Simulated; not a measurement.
# Simulated STM of 2H-WS2, 2 layers, AA, part 2 of 4

Wanted: filled- and empty-state images of 2H-WS2, 2 layers, AA.

Plane-wave DFT, PBE-D3(BJ), built-in PAW (the session's first sound run).

So far. Step 2 (Relaxation): The lattice constant a goes from 3.180 to 3.157 Å.

## 3. Band densities for the images

This step: plane-wave DFT, PBE-D3(BJ), built-in PAW; Tersoff-Hamann images.

In the Tersoff-Hamann model the current follows the density of the states between the Fermi level and the bias, at the tip's place. That density is a faint tail, so the mesh is dense, empty bands are added and converged tightly, and narrow windows give the spectrum.

The cell differs from the one that the last finished run ended in (c 50.951 → 26.823 Å).

File input.yaml:

```yaml
crystal:
  lattice:
    - [3.1570459189, 0.0, 0.0]
    - [-1.5785229595, 2.7340819667, 0.0]
    - [0.0, 0.0, 26.8227445016]
  atoms:
    - { symbol: S, position: [0.3333333333, 0.6666666667, 0.3168952379] }
    - { symbol: W, position: [0.0, 0.0, 0.375674692] }
    - { symbol: S, position: [0.3333333333, 0.6666666667, 0.4343968288] }
    - { symbol: S, position: [0.3333333333, 0.6666666667, 0.5656031712] }
    - { symbol: W, position: [0.0, 0.0, 0.624325308] }
    - { symbol: S, position: [0.3333333333, 0.6666666667, 0.6831047621] }
kpoints:
  mp_grid: { grid: [24, 24, 1] }
hamiltonian:
  xc: pbe
  dispersion: d3bj
scf:
  occupations: { method: fermi_dirac, width: 0.05 }
  convergence: { dr2_threshold: 1.0e-09 }
  n_extra_bands: 13
efield:
  axis: 3
  dipole_correction: true
  ramp_position: 0.97
  ramp_width: 0.06
output:
  band_densities:
    - { e_range: [-0.8, 0] }
    - { e_range: [-2.0, 0] }
    - { e_range: [-3.0, 0] }
    - { e_range: [0, 0.8] }
    - { e_range: [0, 2.0] }
    - { e_range: [0, 3.0] }
    - { e_range: [-3.0, -2.8] }
    - { e_range: [-2.8, -2.6] }
    - { e_range: [-2.6, -2.4] }
    - { e_range: [-2.4, -2.2] }
    - { e_range: [-2.2, -2.0] }
    - { e_range: [-2.0, -1.8] }
    - { e_range: [-1.8, -1.6] }
    - { e_range: [-1.6, -1.4] }
    - { e_range: [-1.4, -1.2] }
    - { e_range: [-1.2, -1.0] }
    - { e_range: [-1.0, -0.8] }
    - { e_range: [-0.8, -0.6] }
    - { e_range: [-0.6, -0.4] }
    - { e_range: [-0.4, -0.2] }
    - { e_range: [-0.2, 0.0] }
    - { e_range: [0.0, 0.2] }
    - { e_range: [0.2, 0.4] }
    - { e_range: [0.4, 0.6] }
    - { e_range: [0.6, 0.8] }
    - { e_range: [0.8, 1.0] }
    - { e_range: [1.0, 1.2] }
    - { e_range: [1.2, 1.4] }
    - { e_range: [1.4, 1.6] }
    - { e_range: [1.6, 1.8] }
    - { e_range: [1.8, 2.0] }
    - { e_range: [2.0, 2.2] }
    - { e_range: [2.2, 2.4] }
    - { e_range: [2.4, 2.6] }
    - { e_range: [2.6, 2.8] }
    - { e_range: [2.8, 3.0] }
  band_residual_tolerance: 0.0001
  dos: { projected: true, e_range: [-5, 4] }
  write_potential: true
  write_density: true
  volumetric_format: npy
```

Started as:

```bash
$ dft run input.yaml --threads 4 --pin off --max-ram 6144MiB --backend cpu --events-out ev --progress --plain --runs-dir out
```

Numbers of over 12 decimals in the logs are rounded to 6 here.

Log:

```text
[...]
Crystal: 6 atoms, lattice volume = 231.524 Å³
Basis set: ecut = 420 eV, 4469 PW (Γ)
Bands: 39, of which v1, the nominal top of the filled ones, is band 26 counted from 1 (25 counted from 0)
Symmetry: 6 space group operations
k-points: 61 of 576 (time reversal used)
[...]
SCF iter   1: F=—  HF=-24384.907706 eV  |F-HF|=—  |Δ(HF+E_count)|=         —  Δρ=3.99e-3  dr2=6.22e-2  ethr=1.77e-3  p=-0.000 e·Å  D=-9.26e-15 V/Å  ΔV_dip=0.00 eV  dr2_dipole=5.68e-8  V_vac-E_F(+/−)=4.91/4.91 eV  ⟨swp⟩=10.3  Hψ=14520  notcnv=0  defer=62
efield: sawtooth ramp at fractional position 0.9700 (set: `efield.ramp_position`, or a place that a band, a saddle search or an elastic batch's reference lends), width 0.0600; the density the first Hamiltonian is built on has a dipole p = -0.000 e·Å; the dipole correction subtracts the counter field D = -9.26e-15 V/Å, which shifts the + side's vacuum level by +0.00 eV against the − side's; the planar-averaged density in the ramp window peaks in size at 4.7e-5 e/Å³
[...]
SCF iter   2: F=—  HF=-24384.910484 eV  |F-HF|=—  |Δ(HF+E_count)|=   2.78e-3  Δρ=2.39e-3  dr2=2.66e-2  ethr=1.20e-4  p=-0.000 e·Å  D=-4.79e-5 V/Å  ΔV_dip=0.00 eV  dr2_dipole=2.51e-7  V_vac-E_F(+/−)=4.84/4.84 eV  ⟨swp⟩=3.0  Hψ=4420  notcnv=0  defer=326
[...]
SCF iter  12: F=-24384.913116 eV  HF=-24384.913116 eV  |F-HF|=1.56e-10  |Δ(HF+E_count)|=  8.73e-11  Δρ=2.05e-7  dr2=2.37e-10  ethr=1.92e-12  p=0.000 e·Å  D=2.78e-8 V/Å  ΔV_dip=-0.00 eV  dr2_dipole=1.28e-14  V_vac-E_F(+/−)=4.70/4.70 eV  ⟨swp⟩=2.1  Hψ=5530  notcnv=0
SCF 1 converged in 12 iterations: F = -24384.913116 eV  dr2 = 2.37e-10
[...]
WARN: The output density's exchange-correlation potential varies sharply where the density is thin. Do not read a vacuum level from v_tot or v_xc, or from such a field of the output density. On a cell that repeats whose density bears no net charge and no dipole along the vacuum's axis use v_es (v_loc + v_h of the components); under efield.dipole_correction with no amplitude use v_es + v_field, which holds any externa [...]
SCF converged after 12 iterations
Free energy (F): -24384.913116 eV
[...]
Internal energy: -24384.913116 eV  (E = F + TS)
E sigma→0 (E₀):  -24384.913116 eV
Fermi energy:    3.019980 eV
Dipole field:    D = 0.000000 V/Å  (p = 0.000000 e·Å, saw-weighted, corrected)
Work function:   Φ+ = 4.7007 eV   Φ− = 4.7007 eV
Levels:          The Fermi level and band energies are counted from a zero that moves with the ramp; work functions are not
[...]
--- Band table (eV; the first three rows and the last of 61) ---
  k-point 0: bands = [... 22 lower, 0.4720, 0.4720, 1.7113, 2.2198, 4.9554, 4.9554, 4.9905, 4.9905, ... 9 higher]
  k-point 1: bands = [... 22 lower, 0.4817, 0.6114, 1.7069, 2.1994, 4.9145, 4.9567, 4.9962, 5.0066, ... 9 higher]
  k-point 2: bands = [... 22 lower, 0.5095, 0.7650, 1.6860, 2.1302, 4.7417, 4.8522, 4.8589, 4.9611, ... 9 higher]
  k-point 60: bands = [... 22 lower, -0.5922, -0.1972, 2.0069, 2.0542, 3.9611, 3.9617, 5.1440, 5.4728, ... 9 higher]
--- Band densities, each state counted as filled ---
  window                                       electrons  max residual (eV)  cut levels
  e_range: [-0.8, 0]                            0.000000                  -           0
  e_range: [-2, 0]                              3.468750             3.7e-6           0
  e_range: [-3, 0]                              8.173611             3.7e-6           0
  e_range: [0, 0.8]                             0.000000                  -           0
  e_range: [0, 2]                               6.527778             2.0e-5           0
  e_range: [0, 3]                              12.114583             2.2e-5           0
  e_range: [-3, -2.8]                           1.368056             2.5e-6           0
  e_range: [-2.8, -2.6]                         1.125000             3.1e-6           0
  e_range: [-2.6, -2.4]                         0.909722             2.8e-6           0
  e_range: [-2.4, -2.2]                         0.531250             2.8e-6           0
  e_range: [-2.2, -2]                           0.770833             2.5e-6           0
  e_range: [-2, -1.8]                           1.052083             3.7e-6           0
  e_range: [-1.8, -1.6]                         0.895833             3.7e-6           0
  e_range: [-1.6, -1.4]                         0.687500             3.0e-6           0
  e_range: [-1.4, -1.2]                         0.482639             3.3e-6           0
  e_range: [-1.2, -1]                           0.236111             2.2e-6           0
  e_range: [-1, -0.8]                           0.114583             1.5e-6           0
  e_range: [-0.8, -0.6]                         0.000000                  -           0
  e_range: [-0.6, -0.4]                         0.000000                  -           0
  e_range: [-0.4, -0.2]                         0.000000                  -           0
  e_range: [-0.2, 0]                            0.000000                  -           0
  e_range: [0, 0.2]                             0.000000                  -           0
  e_range: [0.2, 0.4]                           0.000000                  -           0
  e_range: [0.4, 0.6]                           0.000000                  -           0
  e_range: [0.6, 0.8]                           0.000000                  -           0
  e_range: [0.8, 1]                             0.243056             2.0e-5           0
  e_range: [1, 1.2]                             0.687500             1.6e-5           0
  e_range: [1.2, 1.4]                           0.791667             1.6e-5           0
  e_range: [1.4, 1.6]                           1.062500             1.7e-5           0
  e_range: [1.6, 1.8]                           1.937500             1.7e-5           0
  e_range: [1.8, 2]                             1.805556             1.5e-5           0
  e_range: [2, 2.2]                             1.187500             1.5e-5           0
  e_range: [2.2, 2.4]                           1.260417             1.7e-5           0
  e_range: [2.4, 2.6]                           1.329861             1.6e-5           0
  e_range: [2.6, 2.8]                           0.937500             1.6e-5           0
  e_range: [2.8, 3]                             0.871528             2.2e-5           0
```

Wall time 18 s (4 threads of Arm Neoverse V2, shared host); peak memory 1.1 GiB.

In the SCF lines HF is the Harris–Foulkes energy and dr2 the Hartree energy of the density residual, in eV; the loop may stop once dr2 is under the threshold and the program's other checks hold. Hψ counts applications of the Hamiltonian.

This step gave:

```yaml
dipole_along_the_normal: 2.16e-7 e·Å
decay_constant_at_minus_2_v: 1.280 Å⁻¹
decay_constant_at_minus_3_v: 1.370 Å⁻¹
decay_constant_at_plus_2_v: 1.010 Å⁻¹
decay_constant_at_plus_3_v: 1.028 Å⁻¹
```

Tip height over the top atom over a1 and a2. Constant current at the density 1.213e-03 e/Å^3, sample bias +2 V.

Ten even steps from '0' (2.458 Å) to '9' (2.542 Å):
```
001223456677776654322100
012245567778777655422100
122456678888887665422100
224567788999887765422111
235677899999987765322112
345678999999987654322222
456789999999987654322223
567889999999887654322234
567899999999876543322334
677899999998776543222345
678899999988765433223345
677889998877654432223445
677888888776544322223445
667777777665443222223445
566677666554432222223445
555666555443322212223344
445555444333222222223334
334443333322222222222333
222222222222222222222222
222222222223333333222222
111111222333444433322211
000011223344444443322110
000012234455555544322100
000122345566666554322100
```
Columns: a1 from 0 to 0.958; rows upwards: a2 from 0 to 0.958.

Tip height over the top atom over a1 and a2. Constant current at the density 1.880e-04 e/Å^3, sample bias -2 V.

Ten even steps from '0' (2.16 Å) to '9' (2.68 Å):
```
001345567777777765543100
112456677888887766542110
234566788888888766543211
345667889999988766543222
456678899999988766543223
556788999999988765543334
567889999999988765443344
677899999999987765444445
678899999999887665444456
778899999998877655444556
778899999988776655445566
778899999887766554445566
778888888877665554455566
777888887776655544455566
677777777666555444455566
666666666655554444455556
556666555555444444445555
555555544444444444444444
444444444444455554444444
332333334445555555444333
211222334455555555443322
101122344556666655443221
000123445666666665443210
001234556677777665543210
```
Columns: a1 from 0 to 0.958; rows upwards: a2 from 0 to 0.958.

Tip height over the top atom over a1 and a2. Constant current at the density 4.162e-06 e/Å^3, sample bias -2 V.

Ten even steps from '0' (3.954 Å) to '9' (4.046 Å):
```
000123455667766554321000
001234566777776654321000
112345667888876654321100
123456778888877654321111
234567889999887654321111
345678899999887654322222
456678999999876654322223
456789999999876544333334
567889999998876544333344
667889999988766544333445
677889999887765444334445
677888888877655444444455
667778877766554444444455
666677766665544444444455
556666665554444444444445
455555554444444444444444
444444444444444444444444
333333333333444444433333
222222223333444444333322
111111223334444444333221
100111223344444444332211
000011223444555444322110
000011234455555544321100
000112344566666544321100
```
Columns: a1 from 0 to 0.958; rows upwards: a2 from 0 to 0.958.

Tip height over the top atom over a1 and a2. Constant current at the density 5.415e-04 e/Å^3, sample bias -3 V.

Values in Å, 12 rows by 16 columns, each cell a mean:
```
2.15 2.23 2.35 2.43 2.51 2.55 2.59 2.60 2.60 2.58 2.54 2.49 2.40 2.31 2.19 2.13
2.28 2.37 2.47 2.54 2.60 2.63 2.66 2.66 2.64 2.61 2.56 2.50 2.40 2.31 2.22 2.21
2.40 2.48 2.56 2.62 2.66 2.69 2.69 2.69 2.66 2.62 2.56 2.49 2.39 2.32 2.28 2.32
2.49 2.56 2.62 2.66 2.70 2.71 2.71 2.69 2.65 2.61 2.53 2.46 2.38 2.34 2.35 2.40
2.54 2.60 2.65 2.68 2.70 2.70 2.69 2.67 2.62 2.57 2.49 2.43 2.37 2.36 2.41 2.47
2.57 2.61 2.65 2.67 2.68 2.67 2.65 2.61 2.56 2.51 2.44 2.39 2.36 2.38 2.44 2.50
2.55 2.59 2.62 2.63 2.62 2.61 2.58 2.54 2.48 2.43 2.38 2.36 2.36 2.39 2.45 2.50
2.51 2.53 2.55 2.55 2.54 2.52 2.49 2.45 2.41 2.37 2.34 2.34 2.36 2.39 2.44 2.47
2.44 2.45 2.45 2.45 2.43 2.42 2.40 2.38 2.36 2.35 2.35 2.35 2.36 2.38 2.40 2.42
2.32 2.32 2.32 2.33 2.34 2.35 2.36 2.37 2.38 2.39 2.39 2.38 2.37 2.35 2.34 2.33
2.19 2.18 2.21 2.26 2.32 2.36 2.41 2.44 2.46 2.46 2.44 2.42 2.38 2.33 2.27 2.22
2.09 2.13 2.23 2.31 2.40 2.45 2.50 2.53 2.54 2.53 2.50 2.46 2.39 2.32 2.21 2.13
```
Columns: a1 from 0 to 0.958; rows upwards: a2 from 0 to 0.958.

Density over a1 and a2. Constant height 4 Å over the top atom, sample bias +3 V.

Ten even steps from '_' (9.49 × 1e-5 e/Å³) to '@' (9.83 × 1e-5 e/Å³):
```
______....::::--------====--------::::....______
______......::::::----------::::::......________
__..........::::::::::::::::::::..........______
................................................
::::................................::::::::::::
::::::::......__________......::::::::::::::::::
----::::....____________....::::----------------
----::::....__________....::::----==============
==----::....________....::----====++++++++++++==
==----::....______....::----==++**************++
====--::....____....::--====++**############**++
++==--::..........::--==++++**##%%%%%%%%%%##**++
==----::........::----==++**##%%%%@@@@%%%%##**++
==--::::......::::--==++**##%%@@@@@@@@@@%%##**++
==--::::....::::--==++**##%%@@@@@@@@@@@@%%##**++
----::......::----==**##%%%%@@@@@@@@@@%%%%##**==
--::........::--==++**##%%@@@@@@@@@@@@%%##**++==
::::......::::--==++**##%%@@@@@@@@@@%%##**++==--
::........::::--==++**##%%%%@@@@%%%%##**++==--::
....__....::::--==++**##%%%%%%%%%%##**++==--::::
________..::::--==++**############**++==--::::..
________..::::--==++**************++==--::::..__
________..::::--====++++++++++++====--::::..____
________..::::----======++======----::::..______
```
Columns: a1 from 0 to 0.958; rows upwards: a2 from 0 to 0.958.

The local density of states 4 A over the top atom by energy, zero at the Fermi level of the run, which the smearing sets inside the gap; values in e/(Å³ eV):

```csv
energy (eV),mean over the cell,over S (atom 6),over W (atom 5)
-2.90,2.6e-6,4.6e-6,1.2e-6
-2.70,3.2e-6,4.7e-6,2.2e-6
-2.50,4.7e-6,5.9e-6,4.0e-6
-2.30,5.0e-6,6.0e-6,4.4e-6
-2.10,7.2e-6,8.4e-6,6.3e-6
-1.90,1.7e-6,2.4e-6,1.1e-6
-1.70,2.2e-6,2.7e-6,1.7e-6
-1.50,4.0e-6,4.5e-6,3.5e-6
-1.30,8.1e-6,8.6e-6,7.7e-6
-1.10,1.3e-6,1.4e-6,1.2e-6
-0.90,3.6e-6,3.9e-6,3.5e-6
-0.70,0,0,0
-0.50,0,0,0
-0.30,0,0,0
-0.10,0,0,0
0.10,0,0,0
0.30,0,0,0
0.50,0,0,0
0.70,0,0,0
0.90,1.2e-5,1.2e-5,1.2e-5
1.10,3.9e-5,3.9e-5,3.8e-5
1.30,4.1e-5,4.2e-5,4.0e-5
1.50,7.4e-5,7.4e-5,7.3e-5
1.70,8.3e-5,8.3e-5,8.3e-5
1.90,7.0e-5,7.0e-5,7.2e-5
2.10,3.9e-5,3.8e-5,4.0e-5
2.30,2.9e-5,2.6e-5,2.8e-5
2.50,3.8e-5,3.4e-5,3.3e-5
2.70,3.1e-5,3.1e-5,2.8e-5
2.90,2.6e-5,2.7e-5,2.8e-5
```

States from 0 to 2 eV. The planar mean of the window's density by height over the top atom:

```csv
height over the top atom (Å),planar mean of the window's density (e/Å³)
1.50,0.00734
1.75,0.00472
2.00,0.00302
2.25,0.00192
2.50,0.00121
2.75,7.6e-4
3.00,4.7e-4
3.25,2.9e-4
3.50,1.7e-4
3.75,1.1e-4
4.00,6.4e-5
4.25,3.8e-5
4.50,2.3e-5
4.75,1.4e-5
5.00,8.3e-6
5.25,5.0e-6
5.50,3.0e-6
5.75,1.8e-6
6.00,1.1e-6
6.25,6.7e-7
6.50,4.1e-7
6.75,2.5e-7
```

Projected DOS per atom over height of the atomic layer and energy from the Fermi level. Layers: S W S S W S from below.

Ten even steps from '_' (0.00 states/eV) to '@' (2.64 states/eV), each cell a mean:
```
..--....--..
..::....::..
..--....--..
..**....**..
..%%::::%%..
::@@::::@@::
..++....++..
__..____..__
____________
____________
____________
____________
__..____..__
..==....==..
..++....++..
::..::::..::
==::====::==
==--====--==
::::::::::::
..::....::..
============
............
```
Columns: height of the atomic layer (Å) from 8.5 to 18.3 (not evenly spaced); rows upwards: energy from the Fermi level (eV) from -4.97 to 3.92.

Band density in the ca plane at fractional y = 0.667, with atoms of S within 0.2 Å of it.

Ten steps, logarithmic in the rise over the least value, from '0' (0.00 Å⁻³) to '9' (0.17 Å⁻³), each cell a mean:
```
00000000000000001223445898644332111223445799
00000000000000001223445898644322101123445799
00000000000000012345555787655553212345555788
00000000000000013567765666567775323567766566
00000000000000124687554334565787423688565433
00000000000000124687454333564787423688455433
00000000000000023577765565567776323577766566
00000000000000012355655787656654212355665788
```
Columns run along c (16.0 Å, from fractional 0.05 to 0.64 of the cell), rows up along a (3.2 Å). Atoms in or near the plane, at fractional coordinates: S at (0.32, 0.33), S at (0.43, 0.33), S at (0.57, 0.33).

Band density in the ca plane at fractional y = 0.667, with atoms of S within 0.2 Å of it.

Ten steps, logarithmic in the rise over the least value, from '0' (0.00 Å⁻³) to '9' (0.33 Å⁻³), each cell a mean:
```
00000000000000012334556798655432111234556788
00000000000000011234556798655432111234455788
00000000000000013466776787677664322456776777
00000000000000124688887666788887434688887666
00000000000000135898687535787898535799688644
00000000000000136898687535786898535799578634
00000000000000135788887656788887534689887655
00000000000000023567776777677765322467777777
```
Columns run along c (16.0 Å, from fractional 0.05 to 0.64 of the cell), rows up along a (3.2 Å). Atoms in or near the plane, at fractional coordinates: S at (0.32, 0.33), S at (0.43, 0.33), S at (0.57, 0.33).

Band density in the ca plane at fractional y = 0.667, with atoms of S within 0.2 Å of it.

Values in Å⁻³, 5 rows by 16 columns, each cell a mean:
```
0.00 0.00 0.00 0.00 0.00 0.00 0.01 0.03 0.18 0.14 0.02 0.01 0.01 0.02 0.04 0.24
0.00 0.00 0.00 0.00 0.00 0.00 0.03 0.05 0.12 0.09 0.05 0.02 0.01 0.04 0.04 0.16
0.00 0.00 0.00 0.00 0.00 0.01 0.05 0.08 0.03 0.03 0.09 0.04 0.01 0.08 0.05 0.04
0.00 0.00 0.00 0.00 0.00 0.01 0.04 0.06 0.02 0.02 0.06 0.04 0.01 0.06 0.04 0.02
0.00 0.00 0.00 0.00 0.00 0.00 0.04 0.07 0.08 0.07 0.08 0.03 0.01 0.07 0.05 0.11
```
Columns run along c (16.0 Å, from fractional 0.05 to 0.64 of the cell), rows up along a (3.2 Å). Atoms in or near the plane, at fractional coordinates: S at (0.32, 0.33), S at (0.43, 0.33), S at (0.57, 0.33).

Over the biases and setpoints the corrugation runs from 0.0063 to 0.64 Å.

(Part 2 of 4 ends here.)

[Logs are printed without paths, hosts, clocks, repeated set-up lines and the standing remarks that a program may print on its own settings, such as how far it seeks lower states.]

[Hosts, paths, dates, database ids (printed as entryN), source tags and the programs' standing remarks are cut or masked in the printed files.]
